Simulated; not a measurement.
# Gaps and decay in AlN/GaN stacks

Wanted: band edges and complex bands along the stacking of AlN/GaN. The crystals are AlN zinc blende(111) and GaN zinc blende(111), on a common net of side 3.164 Å (+1.7 % and -1.7 % against typed lattice constants near PBE's). Layer spacings come from each crystal relaxed along the normal on that net, and the joins take bond lengths estimated from both crystals. The stacks are then relaxed. The first steps treat the bulk crystals alone.

Program: an electronic-structure code. Level of theory: PBE DFT, plane waves, PAW files, in the first sound run; inputs show where later runs differ. Results are calculated unless marked as measured.

**1. The starting structure**

Symmetry: R3m, No. 160, trigonal system. The conventional cell has a = 3.164 Å, b = 3.164 Å, c = 7.531 Å, α = 90.00°, β = 90.00°, γ = 120.00°. Nearest to Al lie 4 N at 1.88 to 1.93 Å. N has 4 Al at 1.88 to 1.93 Å nearest. Farther neighbours and most contacts between anions are not listed.

**2. Relaxing along the normal, strain 0.0169, crystal AlN zinc blende(111)**

The crystal is held to the common net and relaxed along the normal.

input.yaml

```yaml
crystal:
  lattice:
    - [3.164, 0.0, 0.0]
    - [-1.582, 2.7401043776, 0.0]
    - [0.0, 0.0, 7.5306101583]
  atoms:
    - { symbol: Al, position: [0.0, 0.0, 0.0] }
    - { symbol: "N", position: [0.0, 0.0, 0.25] }
    - { symbol: Al, position: [0.3333333333, 0.6666666667, 0.3333333333] }
    - { symbol: "N", position: [0.3333333333, 0.6666666667, 0.5833333333] }
    - { symbol: Al, position: [0.6666666667, 0.3333333333, 0.6666666667] }
    - { symbol: "N", position: [0.6666666667, 0.3333333333, 0.9166666667] }
kpoints:
  mp_grid: { grid: [8, 8, 4] }
scf:
  occupations: { method: fixed }
  max_iter: 120
hamiltonian:
  xc: pbe
output: {}
relax:
  f_tol: 0.01
  max_steps: 40
  cell: { fix: [a, b, angles] }
```

Launch:

```sh
$ dft run input.yaml --threads 4 --pin off --max-ram 10240MiB --backend cpu --events-out ev --progress --plain --runs-dir out
```

Numbers of over 12 decimals in the logs are rounded to 6 here.

The program printed:

```text
Engine: dft, x86_64-unknown-linux-gnu
Pseudopotentials: kind: paw
Pseudopotential: Al, paw, valence charge 3, recommended cutoff 420 eV (normal), Al.paw
Pseudopotential: N, paw, valence charge 5, recommended cutoff 420 eV (normal), N.paw
Functional definition: PBE
  parameter kappa = 0.804
  parameter beta = 0.066725
  exchange = pbe_x(kappa = kappa, mu = beta*pi^2/3)
  correlation = pbe_c(beta = beta)
Crystal: 6 atoms, lattice volume = 65.288 Å³
Basis set: ecut = 420 eV, 1261 PW (Γ), exchange–correlation on 48×48×108 points (8 copies of the dense FFT grid, shifted against one another)
Bands: 18, of which v1, the nominal top of the filled ones, is band 12 counted from 1 (11 counted from 0)
Symmetry: 18 space group operations
Space group: R3m (ITA 160), of the structure as read, at distance tolerance 4.0e-5 Å
k-points: 35 of 256 (time reversal used)
Non-local potential: Al, projectors of the file, l = 0: 2, l = 1: 2, l = 2: 1
Non-local potential: N, projectors of the file, l = 0: 2, l = 1: 2, l = 2: 1
PAW form: soft (Blöchl's): semilocal exchange-correlation on the pseudo side does not see the compensation charge
PAW one-centre angular grid: Al, 110 points (default); XC on 64 Gauss nodes
PAW one-centre angular grid: N, 110 points (default); XC on 64 Gauss nodes
Initial density: superposition of atomic densities (neutral atoms: chi_scale 0, normalization atom), corrected by the library's trained network
Initial wavefunctions: pseudopotential atomic-orbital guess
Functional: x = pbe(κ = 0.804, μ = 0.219515), c = pbe(β = 0.066725)
SCF iter   1: F=—  HF=-2772.572701 eV  |F-HF|=—  |Δ(HF+E_count)|=         —  Δρ=7.49e-4  dr2=1.46e-4  ethr=1.77e-3  ⟨swp⟩=4.9  Hψ=3006  notcnv=0  defer=130
preconditioner: auto → none  [insulator: Δε(μ)=3.209 eV  Ē_g=12.845 eV  n_scr=10 (ndim 8)  ℏωp=22.5 eV  f_vac=0.000  ε∞_Penn≈4.1]
SCF iter   2: F=—  HF=-2772.573111 eV  |F-HF|=—  |Δ(HF+E_count)|=   4.10e-4  Δρ=3.48e-4  dr2=3.31e-5  ethr=6.09e-7  ⟨swp⟩=2.1  Hψ=1394  notcnv=0  defer=136
SCF iter   3: F=—  HF=-2772.572814 eV  |F-HF|=—  |Δ(HF+E_count)|=   2.97e-4  Δρ=1.91e-4  dr2=1.84e-5  ethr=1.38e-7  ⟨swp⟩=2.0  Hψ=995  notcnv=0  defer=85
automatic band count: iteration 3 solves 17 bands in place of 18: the levels show a gap, and the empty bands left out lie too high to hold charge; the band table lists the bands solved (type scf.n_extra_bands for more)
SCF iter   4: F=—  HF=-2772.572812 eV  |F-HF|=—  |Δ(HF+E_count)|=   1.72e-6  Δρ=2.17e-5  dr2=1.39e-7  ethr=7.65e-8  ⟨swp⟩=2.1  Hψ=889  notcnv=0  defer=91
iter 5 did not close the SCF: its close was put off for the readings that it lacked (scf_convergence_deferred on its scf_iter line)
SCF iter   5: F=-2772.572812 eV  HF=-2772.572812 eV  |F-HF|=3.37e-8  |Δ(HF+E_count)|=   1.78e-7  Δρ=8.78e-6  dr2=2.06e-8  ethr=5.79e-10  ⟨swp⟩=2.9  Hψ=1014  notcnv=0  defer=95
SCF iter   6: F=-2772.572812 eV  HF=-2772.572812 eV  |F-HF|=1.31e-10  |Δ(HF+E_count)|=   3.76e-8  Δρ=5.42e-7  dr2=7.76e-11  ethr=8.57e-11  ⟨swp⟩=1.8  Hψ=1769  notcnv=0
SCF 1 converged in 6 iterations: F = -2772.572812 eV  dr2 = 7.76e-11
  greatest PAW one-centre occupation: 0.786 electrons in one spin orbital (limit 2), on the N atom at site 5 (counted from 0), in its partial waves of l = 0
relax step   1: F+E_penalty+E_count = -2772.57281201 eV  Δ(F+E_penalty+E_count) = +0.000e0 eV  max|allowed force component| = 2.702e-1 eV/Å  Δτ_max = 0.0000 Å  P = -3.411 GPa  Ω = 65.288 Å³  fix = [a, b, alpha, beta, gamma]  reactions: a -7.346, b -7.346 GPa  (6 SCF iters, dr2 threshold 1.00e-7 eV, accepted)
Crystal: 6 atoms, lattice volume = 65.566 Å³
Initial density: handed on by an earlier stage of this run
Initial wavefunctions: those handed on with the density
iter 1 solved again at ethr=3.68e-6 eV; its pass at ethr=3.10e-3 eV (dr2=8.83e-4 eV) is discarded
SCF iter   1: F=—  HF=-2772.579357 eV  |F-HF|=—  |Δ(HF+E_count)|=         —  Δρ=1.23e-3  dr2=1.01e-3  ethr=3.68e-6  ⟨swp⟩=2.4  Hψ=2788  notcnv=0  defer=30
automatic band count: iteration 1 solves 15 bands in place of 18: the levels show a gap, and the empty bands left out lie too high to hold charge; the band table lists the bands solved (type scf.n_extra_bands for more)
preconditioner: auto → none  [insulator: Δε(μ)=3.193 eV  Ē_g=11.083 eV  n_scr=10 (ndim 8)  ℏωp=22.5 eV  f_vac=0.000  ε∞_Penn≈5.1]
SCF iter   2: F=—  HF=-2772.579062 eV  |F-HF|=—  |Δ(HF+E_count)|=   2.94e-4  Δρ=5.47e-4  dr2=1.37e-4  ethr=3.68e-6  ⟨swp⟩=2.0  Hψ=990  notcnv=0  defer=30
SCF iter   3: F=—  HF=-2772.578613 eV  |F-HF|=—  |Δ(HF+E_count)|=   4.49e-4  Δρ=1.67e-4  dr2=1.34e-5  ethr=5.73e-7  ⟨swp⟩=2.0  Hψ=880  notcnv=0
SCF iter   4: F=—  HF=-2772.578609 eV  |F-HF|=—  |Δ(HF+E_count)|=   3.99e-6  Δρ=4.53e-5  dr2=8.43e-7  ethr=5.60e-8  ⟨swp⟩=2.0  Hψ=945  notcnv=0
SCF iter   5: F=-2772.578609 eV  HF=-2772.578609 eV  |F-HF|=5.94e-9  |Δ(HF+E_count)|=   1.24e-7  Δρ=6.08e-6  dr2=1.32e-8  ethr=2.50e-9  ⟨swp⟩=4.0  Hψ=1778  notcnv=0
SCF 2 converged in 5 iterations: F = -2772.578609 eV  dr2 = 1.32e-8
relax step   2: F+E_penalty+E_count = -2772.57860897 eV  Δ(F+E_penalty+E_count) = -5.797e-3 eV  max|allowed force component| = 2.026e-1 eV/Å  Δτ_max = 0.0006 Å  P = -4.255 GPa  Ω = 65.566 Å³  energy of the carried Pulay correction = -8.258e-4 eV  fix = [a, b, alpha, beta, gamma]  reactions: a -7.505, b -7.505 GPa  (5 SCF iters, dr2 threshold 6.00e-7 eV, accepted)
Crystal: 6 atoms, lattice volume = 65.784 Å³
iter 1 solved again at ethr=4.70e-6 eV; its pass at ethr=3.10e-3 eV (dr2=1.13e-3 eV) is discarded
SCF iter   1: F=—  HF=-2772.583477 eV  |F-HF|=—  |Δ(HF+E_count)|=         —  Δρ=1.42e-3  dr2=1.32e-3  ethr=4.70e-6  ⟨swp⟩=2.9  Hψ=2830  notcnv=0  defer=30
automatic band count: iteration 1 solves 15 bands in place of 18: the levels show a gap, and the empty bands left out lie too high to hold charge; the band table lists the bands solved (type scf.n_extra_bands for more)
preconditioner: auto → none  [insulator: Δε(μ)=3.179 eV  Ē_g=11.064 eV  n_scr=10 (ndim 8)  ℏωp=22.4 eV  f_vac=0.000  ε∞_Penn≈5.1]
SCF iter   2: F=—  HF=-2772.583013 eV  |F-HF|=—  |Δ(HF+E_count)|=   4.63e-4  Δρ=5.44e-4  dr2=1.40e-4  ethr=4.70e-6  ⟨swp⟩=2.0  Hψ=976  notcnv=0  defer=30
SCF iter   3: F=—  HF=-2772.582572 eV  |F-HF|=—  |Δ(HF+E_count)|=   4.42e-4  Δρ=2.11e-4  dr2=2.46e-5  ethr=5.84e-7  ⟨swp⟩=2.0  Hψ=905  notcnv=0
SCF iter   4: F=—  HF=-2772.582565 eV  |F-HF|=—  |Δ(HF+E_count)|=   6.35e-6  Δρ=5.08e-5  dr2=6.23e-7  ethr=1.02e-7  ⟨swp⟩=2.0  Hψ=853  notcnv=0
SCF iter   5: F=-2772.582565 eV  HF=-2772.582565 eV  |F-HF|=2.93e-9  |Δ(HF+E_count)|=   2.44e-8  Δρ=3.55e-6  dr2=5.13e-9  ethr=2.50e-9  ⟨swp⟩=4.0  Hψ=1737  notcnv=0
SCF 3 converged in 5 iterations: F = -2772.582565 eV  dr2 = 5.13e-9
relax step   3: F+E_penalty+E_count = -2772.58256525 eV  Δ(F+E_penalty+E_count) = -3.956e-3 eV  max|allowed force component| = 5.721e-2 eV/Å  Δτ_max = 0.0039 Å  P = -4.949 GPa  Ω = 65.784 Å³  energy of the carried Pulay correction = -1.472e-3 eV  fix = [a, b, alpha, beta, gamma]  reactions: a -7.442, b -7.442 GPa  (5 SCF iters, dr2 threshold 6.00e-7 eV, accepted)
[...]
relax step   4: F+E_penalty+E_count = -2772.58309787 eV  Δ(F+E_penalty+E_count) = -5.326e-4 eV  max|allowed force component| = 3.187e-4 eV/Å  Δτ_max = 0.0024 Å  P = -4.856 GPa  Ω = 65.741 Å³  energy of the carried Pulay correction = -1.344e-3 eV  fix = [a, b, alpha, beta, gamma]  reactions: a -7.286, b -7.286 GPa  (4 SCF iters, dr2 threshold 2.05e-7 eV, accepted)
[...]
relax step   5: F+E_penalty+E_count = -2772.58441295 eV  Δ(F+E_penalty+E_count) = -1.315e-3 eV  max|allowed force component| = 4.727e-4 eV/Å  Δτ_max = 0.0000 Å  P = -4.818 GPa  Ω = 65.741 Å³  fix = [a, b, alpha, beta, gamma]  reactions: a -7.270, b -7.270 GPa  stress off target by 8.58e-2 GPa on what of the cell is left free  SCF on the basis re-selected at this cell (its energy is not comparable with the rows above)  (5 SCF iters)
[...]
relax step   6: F+E_penalty+E_count = -2772.58437584 eV  Δ(F+E_penalty+E_count) = +3.711e-5 eV  max|allowed force component| = 4.739e-6 eV/Å  Δτ_max = 0.0001 Å  P = -4.854 GPa  Ω = 65.754 Å³  energy of the carried Pulay correction = -4.063e-5 eV  fix = [a, b, alpha, beta, gamma]  reactions: a -7.281, b -7.281 GPa  (4 SCF iters, dr2 threshold 1.84e-8 eV, accepted)
iter 1 solved again at ethr=1.24e-8 eV; its pass at ethr=3.10e-3 eV (dr2=2.98e-6 eV) is discarded
SCF iter   1: F=—  HF=-2772.584800 eV  |F-HF|=—  |Δ(HF+E_count)|=         —  Δρ=6.86e-6  dr2=1.39e-8  ethr=1.24e-8  ⟨swp⟩=3.1  Hψ=4711  notcnv=0  defer=137
preconditioner: auto → none  [insulator: Δε(μ)=3.180 eV  Ē_g=12.788 eV  n_scr=10 (ndim 8)  ℏωp=22.4 eV  f_vac=0.000  ε∞_Penn≈4.1]
SCF iter   2: F=—  HF=-2772.584401 eV  |F-HF|=—  |Δ(HF+E_count)|=   3.98e-4  Δρ=4.37e-6  dr2=8.88e-9  ethr=5.78e-11  ⟨swp⟩=3.1  Hψ=1256  notcnv=0  defer=110
SCF iter   3: F=—  HF=-2772.584401 eV  |F-HF|=—  |Δ(HF+E_count)|=  9.82e-10  Δρ=2.40e-6  dr2=1.58e-9  ethr=3.70e-11  ⟨swp⟩=2.3  Hψ=938  notcnv=0  defer=110
SCF iter   4: F=—  HF=-2772.584401 eV  |F-HF|=—  |Δ(HF+E_count)|=  4.06e-10  Δρ=1.49e-6  dr2=6.04e-10  ethr=6.57e-12  ⟨swp⟩=1.0  Hψ=574  notcnv=0  defer=110
SCF iter   5: F=-2772.584401 eV  HF=-2772.584401 eV  |F-HF|=9.09e-13  |Δ(HF+E_count)|=  3.02e-10  Δρ=4.52e-8  dr2=4.17e-13  ethr=1.00e-12  ⟨swp⟩=2.2  Hψ=2233  notcnv=0
SCF 7 converged in 5 iterations: F = -2772.584401 eV  dr2 = 4.17e-13
relax step   7: F+E_penalty+E_count = -2772.58440133 eV  Δ(F+E_penalty+E_count) = -2.549e-5 eV  max|allowed force component| = 8.382e-6 eV/Å  Δτ_max = 0.0000 Å  P = -4.853 GPa  Ω = 65.754 Å³  fix = [a, b, alpha, beta, gamma]  reactions: a -7.281, b -7.281 GPa  stress off target by 2.14e-3 GPa on what of the cell is left free  SCF on the basis re-selected at this cell (its energy is not comparable with the rows above)  (5 SCF iters)
basis re-selected at this cell: Δ(F+E_penalty+E_count) = -2.549e-5 eV, ΔP = +0.000 GPa vs the last step (what re-selecting the basis moved, of the pressure what is left beyond the Pulay correction that the steps carried, after the strain that the cell walked since its last selection, with what the two solves' SCF thresholds leave and, on support functions, any second-order correction that the steps lacked; it is no m [...]
SCF converged after 5 iterations
Free energy (F): -2772.584401 eV
Harris-Foulkes:  -2772.584401 eV  (|F-HF|=9.09e-13)
Internal energy: -2772.584401 eV  (E = F + TS)
E sigma→0 (E₀):  -2772.584401 eV
Fermi energy:    6.562182 eV
--- Per-component energies (eV) ---
  E_band       = 35.914103
  E_kinetic    = 471.902441
  E_local      = -682.299747  (includes V_loc(G=0)·N_el)
  E_nonlocal   = 165.220563
  E_hartree    = 235.674515
  E_xc         = -303.613674
  E_vxc        = -321.421802  (∫ρ·V_xc dr)
  E_paw        = -1784.565549  (= ΣΔE_a)
  E_vpaw       = -68.836669  (= ΣTr[D̂ρ^β])
  E_aug_tail   = 0.000294  (compensation charges beyond the density's cutoff)
  E_ewald      = -874.903245
  E_smearing   = -0.000000  (= −TS)
  E_closure    = -0.000000  (closes the sum)
  Σ components = -2772.584401   (vs F -2772.584401, Δ=0.00e0)
--- Forces (eV/Å), atoms counted from 1 ---
  atom   1  Al     0.00000000    -0.00000000    -0.00000386
  atom   2  N     -0.00000000     0.00000000     0.00001290
  atom   3  Al     0.00000000    -0.00000000    -0.00000386
  atom   4  N     -0.00000000     0.00000000     0.00001290
  atom   5  Al     0.00000000    -0.00000000    -0.00000386
  atom   6  N     -0.00000000     0.00000000     0.00001290
  max |Σ_I F_I| component: 2.71e-5 eV/Å
--- Stress (GPa, compression-positive) ---
       -7.281187       0.000000       0.000000
        0.000000      -7.281187      -0.000000
        0.000000      -0.000000       0.002142
  P = ⅓ Tr σ = -4.8534 GPa (-48.534 kbar)
--- Relaxed structure (5 steps of the walk, 5 accepted, 2 SCFs on fresh bases) ---
  F+E_penalty+E_count = -2772.58440133 eV   max|allowed force component| = 8.382e-6 eV/Å   (the final SCF, on the basis selected at the relaxed cell)
  cell:  # Å, volume = 65.7543 Å³
    - [3.164000, 0, 0]
    - [-1.582000, 2.740104, 0]
    - [0, 0, 7.584393]
  atoms:
    - { symbol: Al, position: [-1.5978370221801138e-19, 0, -0.000907026] }
    - { symbol: N, position: [1.5978370221801136e-19, 0, 0.250907] }
    - { symbol: Al, position: [0.333333, 0.666667, 0.332426] }
    - { symbol: N, position: [0.333333, 0.666667, 0.584240] }
    - { symbol: Al, position: [0.666667, 0.333333, 0.665760] }
    - { symbol: N, position: [0.666667, 0.333333, 0.917574] }
```

It took 5.7 s on 4 threads of Intel Xeon Platinum 8488C (Sapphire Rapids), shared host; peak memory 0.42 GiB.

The steps of the relaxation:

```csv
step,energy less that of the first step (eV),largest force component (eV/Å),pressure (GPa),volume (Å³)
1,0.0000,0.2702,-3.41,65.29
2,-0.0058,0.2026,-4.26,65.57
3,-0.0098,0.0572,-4.95,65.78
4,-0.0103,0.0003,-4.86,65.74
5*,-0.0116,0.0005,-4.82,65.74
6,-0.0116,0.0000,-4.85,65.75
7*,-0.0116,0.0000,-4.85,65.75
```

Relaxation steps marked * repeat the geometry before them on a plane-wave basis chosen anew for their cell, so energy and pressure can jump there.

Forces are held to the 18 operations that the run works with; a distortion that breaks them can't arise in this run.

```csv
"conventional cell, symmetrised",before,after,change
a (Å),3.164,3.164,+0.0 %
b (Å),3.164,3.164,+0.0 %
c (Å),7.531,7.584,+0.7 %
volume (Å³/atom),10.88,10.96,+0.7 %
```

The relaxed structure:

```xyz
6
Lattice="3.1640 0.0000 0.0000 -1.5820 2.7401 0.0000 0.0000 0.0000 7.5844" Properties=species:S:1:pos:R:3 pbc="T T T"
Al    0.0000    0.0000   -0.0069
N     0.0000    0.0000    1.9030
Al    0.0000    1.8267    2.5213
N     0.0000    1.8267    4.4311
Al    1.5820    0.9134    5.0494
N     1.5820    0.9134    6.9592
```

This step gave:

```
free energy  : -2772.5844 eV
Fermi energy : 6.562 eV
pressure     : -4.853 GPa
```

**3. The bulk crystal and its band edges, strain 0.0169, crystal AlN zinc blende(111)**

The band edges of this cell are searched, off the mesh as well.

input.yaml

```yaml
crystal:
  lattice:
    - [3.164, 0.0, 0.0]
    - [-1.582, 2.7401043776, 0.0]
    - [0.0, 0.0, 7.5843933652]
  atoms:
    - { symbol: Al, position: [0.0, 0.0, -0.0009070262] }
    - { symbol: "N", position: [0.0, 0.0, 0.2509070262] }
    - { symbol: Al, position: [0.3333333333, 0.6666666667, 0.3324263072] }
    - { symbol: "N", position: [0.3333333333, 0.6666666667, 0.5842403595] }
    - { symbol: Al, position: [0.6666666667, 0.3333333333, 0.6657596405] }
    - { symbol: "N", position: [0.6666666667, 0.3333333333, 0.9175736928] }
kpoints:
  mp_grid: { grid: [12, 12, 4] }
  band_path: { path: [VBM, CBM], npoints: 24 }
scf:
  occupations: { method: fixed }
  max_iter: 120
hamiltonian:
  xc: pbe
output:
  eigenvalues: true
checkpoint:
  write: AlN.run
  compress: false
  write_wavefunctions: false
```

The program printed:

```text
[...]
Crystal: 6 atoms, lattice volume = 65.754 Å³
Basis set: ecut = 420 eV, 1261 PW (Γ)
Bands: 18, of which v1, the nominal top of the filled ones, is band 12 counted from 1 (11 counted from 0)
Symmetry: 18 space group operations
[...]
k-points: 69 of 576 (time reversal used)
[...]
SCF iter   1: F=—  HF=-2772.584549 eV  |F-HF|=—  |Δ(HF+E_count)|=         —  Δρ=7.21e-4  dr2=1.31e-4  ethr=1.77e-3  ⟨swp⟩=4.9  Hψ=5926  notcnv=0  defer=255
[...]
SCF iter   6: F=-2772.585089 eV  HF=-2772.585089 eV  |F-HF|=9.82e-11  |Δ(HF+E_count)|=   2.82e-8  Δρ=4.55e-7  dr2=5.54e-11  ethr=7.25e-11  ⟨swp⟩=6.2  Hψ=5871  notcnv=0
SCF 1 converged in 6 iterations: F = -2772.585089 eV  dr2 = 5.54e-11
[...]
NSCF: frozen V_eff on 34 k-points
[...]
SCF converged after 6 iterations
Free energy (F): -2772.585089 eV
[...]
Internal energy: -2772.585089 eV  (E = F + TS)
E sigma→0 (E₀):  -2772.585089 eV
Fermi energy:    6.562132 eV
[...]
--- Band table (eV; the first three rows and the last of 69) ---
  k-point 0: bands = [... 8 lower, 6.0011, 6.4005, 6.4005, 6.5621, 10.1869, 12.8928, 12.8928, 16.5339, ... 2 higher]
  k-point 1: bands = [... 8 lower, 6.1245, 6.1245, 6.3606, 6.3606, 10.6771, 12.3858, 13.1397, 16.1278, ... 2 higher]
  k-point 2: bands = [... 8 lower, 6.2571, 6.2571, 6.2571, 6.2571, 11.5903, 11.5903, 13.2108, 15.9823, ... 2 higher]
  k-point 68: bands = [... 8 lower, 3.6519, 4.9086, 4.9086, 4.9086, 12.8413, 12.8413, 12.8413, 16.2439, ... 2 higher]
```

It took 4.6 s on 4 threads; peak memory 0.41 GiB; 17 s of CPU time.

Numbers from this step:

| Property | Result |
| --- | --- |
| free energy | -2772.5851 eV |
| gap on the k-mesh | 3.180 eV |
| gap on path | 3.180 eV, by band count; negative where bands overlap |
| edge places on path | 0, 1.147 1/A along the path |

Electronic bands along the path, in eV, zero at the Fermi level (highest filled level under fixed occupations); v1 is the highest filled band, c1 the lowest empty one:

```csv
point,v4,v3,v2,v1,c1,c2,c3
VBM,-0.56,-0.16,-0.16,0.00,3.62,6.33,6.33
halfway,-1.41,-0.68,-0.59,-0.36,5.31,5.88,7.45
CBM,-1.59,-1.59,-0.98,-0.98,3.18,6.82,6.82
```

The searched edges give 3.18 eV, as on the mesh.

(Continued in part 2 of 5.)

[Logs are printed without paths, hosts, clocks, repeated set-up lines and the standing remarks that a program may print on its own settings, such as how far it seeks lower states.]

[Hosts, paths, dates, database ids (printed as entryN), source tags and the programs' standing remarks are cut or masked in the printed files.]
